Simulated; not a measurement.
# Be3ZnN2O (built on the sites of a database entry of Ba3ZnN2O): cost and accuracy of phonon frequencies, part 2 of 2

Which level is worth its cost for the vibrations of Be3ZnN2O (built on the sites of a database entry of Ba3ZnN2O)?

DFT PBEsol, scalar-relativistic, plane waves, PAW (the session's first sound run).

So far, highest optical mode at the zone centre (no LO-TO term) (cm⁻¹): step 5 (phonons at this level, cutoff 420 eV, task phonons by …, PBEsol, PAW) 821; step 7 (LDA, PAW, cell volume -3.0 %) 843; step 9 (PBE, PAW, cell volume +2.9 %) 815.

The structure was built from a prototype and need not be the compound's stable phase.

### Step 10. Relaxation at the next level, cutoff 500 eV, level r2SCAN+rVV10, PAW (continued)

The steps of the relaxation:

```tsv
step	energy less that of the first step (eV)	largest force component (eV/Å)	pressure (GPa)	volume (Å³)
1	0.0000	0.1701	0.24	52.99
2	-0.0020	0.0881	0.04	53.09
3	-0.0058	0.0610	0.06	53.28
4	-0.0067	0.0191	-0.10	53.42
5	-0.0067	0.0063	0.04	53.39
6	-0.0067	0.0005	0.00	53.40
7*	-0.0069	0.0005	0.00	53.40
```

Relaxation steps marked * repeat the geometry before them on a plane-wave basis chosen anew for their cell, so energy and pressure can jump there.

Forces are held to the 16 operations that the run works with; a distortion that breaks them can't arise in this run.

```tsv
conventional cell, symmetrised	before	after	change
a (Å)	2.656	2.677	+0.8 %
b (Å)	2.656	2.677	+0.8 %
c (Å)	7.513	7.453	-0.8 %
volume (Å³/atom)	7.57	7.63	+0.8 %
```

The atoms that moved most (Å, as changes of fractional coordinates times the final cell):

```tsv
atom	dx	dy	dz	length
Be2	0.000	0.000	-0.012	0.012
Be1	0.000	0.000	0.012	0.012
```

The volume is 7.63 Å³/atom, +0.8 % against the base level.

### Step 11. Phonons at this level, cutoff 500 eV, task phonons by finite displacements

Phonons at this level's own cell. They come from finite displacements.

input.yaml

```yaml
crystal:
  lattice:
    - [2.6766888918, 0.0, 0.0]
    - [0.0, 2.6766888918, 0.0]
    - [0.0, 0.0, 7.4529021621]
  atoms:
    - { symbol: Be, position: [0.0, 0.0, 0.2794535166] }
    - { symbol: Be, position: [0.0, 0.0, 0.7205464834] }
    - { symbol: Be, position: [0.5, 0.5, 0.5] }
    - { symbol: Zn, position: [0.5, 0.5, 0.0] }
    - { symbol: "N", position: [0.5, 0.5, 0.7538657981] }
    - { symbol: "N", position: [0.5, 0.5, 0.2461342019] }
    - { symbol: O, position: [0.0, 0.0, 0.5] }
kpoints:
  mp_grid: { grid: [16, 16, 6] }
hamiltonian:
  xc: r2scan
  dispersion: rvv10
scf:
  occupations: { method: methfessel_paxton, width: 0.2 }
output:
  eigenvalues: true
phonons:
  method: fd
  supercell: [1, 1, 1]
```

Started as:

```
dft run input.yaml --threads 8 --pin off --max-ram 14336MiB --backend cpu --events-out ev --progress --plain --runs-dir out
```

The job ended after 3.4 min (8 threads of Arm Neoverse N1, shared host; peak memory 1.4 GiB).

The highest optical mode at the zone centre (no LO-TO term) is 870.2 cm⁻¹, +49.3 cm⁻¹ against the base run, at a volume +0.8 % from the base. Acoustic zeros apart, the lowest mode solved is imaginary, 302.6i cm⁻¹, so the energy falls along it.

### Step 12. Relaxation at the next level, cutoff 1197.3 eV, level PBEsol, PseudoDojo NC

Norm-conserving potentials of the PseudoDojo family are used (some regenerated from its inputs), which need a higher cutoff. With all else kept, this tests the treatment of the core. The cell is relaxed at this level first, starting from the base cell; the level goes from PBEsol, PAW to PBEsol, PseudoDojo NC, with a cutoff of 1197 eV.

This step: DFT PBEsol, scalar-relativistic, plane waves, PseudoDojo norm-conserving pseudopotentials.

input.yaml

```yaml
crystal:
  lattice:
    - [2.6558438945, 0.0, 0.0]
    - [0.0, 2.6558438945, 0.0]
    - [0.0, 0.0, 7.5127804458]
  atoms:
    - { symbol: Be, position: [0.0, 0.0, 0.2777832936] }
    - { symbol: Be, position: [0.0, 0.0, 0.7222167064] }
    - { symbol: Be, position: [0.5, 0.5, 0.5] }
    - { symbol: Zn, position: [0.5, 0.5, 0.0] }
    - { symbol: "N", position: [0.5, 0.5, 0.7540531529] }
    - { symbol: "N", position: [0.5, 0.5, 0.2459468471] }
    - { symbol: O, position: [0.0, 0.0, 0.5] }
kpoints:
  mp_grid: { grid: [16, 16, 6] }
hamiltonian:
  xc: pbesol
  pseudopotentials: { kind: nc, accuracy: standard }
scf:
  occupations: { method: methfessel_paxton, width: 0.2 }
output:
  forces: true
  stress: true
  eigenvalues: true
relax:
  adjacent_minimum: "off"
  f_tol: 0.001
  max_steps: 60
  cell: { stress_tol: 0.01 }
```

It took 88 s on 8 threads; peak memory 1.3 GiB; 11 min of CPU time.

Little changed from the start: no atom moved by 0.005 Å and no cell edge by 0.1 %.

The volume is 7.57 Å³/atom, -0.0 % against the base level.

### Step 13. Phonons at this level, cutoff 1197.3 eV, task phonons by linear response

input.yaml, the sections that differ from step 12:

```yaml
crystal:
  lattice:
    - [2.6560754025, 0.0, 0.0]
    - [0.0, 2.6560754025, 0.0]
    - [0.0, 0.0, 7.5103505915]
  atoms:
    - { symbol: Be, position: [0.0, 0.0, 0.2779365446] }
    - { symbol: Be, position: [0.0, 0.0, 0.7220634554] }
    - { symbol: Be, position: [0.5, 0.5, 0.5] }
    - { symbol: Zn, position: [0.5, 0.5, 0.0] }
    - { symbol: "N", position: [0.5, 0.5, 0.7539625016] }
    - { symbol: "N", position: [0.5, 0.5, 0.2460374984] }
    - { symbol: O, position: [0.0, 0.0, 0.5] }
output:
  eigenvalues: true
phonons:
  method: dfpt
# kpoints, hamiltonian, scf: as in step 12
# relax: removed
```

Run time: 7.1 min. Hardware: 8 threads; peak memory 5.5 GiB.

The highest optical mode at the zone centre (no LO-TO term) is 824.2 cm⁻¹, +3.4 cm⁻¹ against the base run, at a volume -0.0 % from the base. Acoustic zeros apart, the lowest mode solved is imaginary, 227.5i cm⁻¹, so the energy falls along it.

### Step 14. The series together

Times are for 8 threads of Arm Neoverse N1, shared host. The series side by side:

```tsv
no.	level	highest optical mode at the zone centre (no LO-TO term) (cm⁻¹)	volume per atom (Å³)	lowest optical zone-centre mode (cm⁻¹)	time	memory (GiB)
1	PBEsol, PAW	820.9	7.570	-225.3	1.7 min	1.7
2	LDA, PAW	842.5	7.344	-222.5	96 s	1.6
3	PBE, PAW	814.6	7.791	-286.5	1.7 min	1.7
4	r2SCAN+rVV10, PAW	870.2	7.628	-302.6	3.4 min	1.4
5	PBEsol, PseudoDojo NC	824.2	7.569	-227.5	7.1 min	5.5
```

### Step 15. Results

```
highest optical mode at the zone centre (no LO-TO term), PBEsol, PAW           : 821 cm⁻¹
highest optical mode at the zone centre (no LO-TO term), LDA, PAW              : 843 cm⁻¹
highest optical mode at the zone centre (no LO-TO term), PBE, PAW              : 815 cm⁻¹
highest optical mode at the zone centre (no LO-TO term), r2SCAN+rVV10, PAW     : 870 cm⁻¹
highest optical mode at the zone centre (no LO-TO term), PBEsol, PseudoDojo NC : 824 cm⁻¹
```

What this shows: Across the rungs the highest optical mode at the zone centre (no LO-TO term) spans 815 cm⁻¹ (PBE, PAW) to 870 cm⁻¹ (r2SCAN+rVV10, PAW), a spread of 6.8 % of the base value, while the cell spans 7.34 (LDA, PAW) to 7.79 Å³/atom (PBE, PAW). The structure has imaginary modes at every level. The phonon runs cost from 11 min (LDA, PAW) to 55 min (PBEsol, PseudoDojo NC) of CPU time. The rungs differ in method, mesh or in what they compute (field response, Raman tensors), so these times are not like for like. The lowest optical mode at Γ spans -303 cm⁻¹ (r2SCAN+rVV10, PAW) to -222 cm⁻¹ (LDA, PAW) (negative means imaginary). With no gap, or one that is small against the smearing, the frequencies hang on the k mesh and the smearing, most of all near Kohn anomalies. The starting cell was built on a prototype and not taken from a measurement, so the phase need not exist. These are harmonic frequencies at zero temperature: anharmonic shifts, linewidths and thermal expansion are left out.

[Logs are printed without paths, hosts, clocks, repeated set-up lines and the standing remarks that a program may print on its own settings, such as how far it seeks lower states.]

[Hosts, paths, dates, database ids (printed as entryN), source tags and the programs' standing remarks are cut or masked in the printed files.]
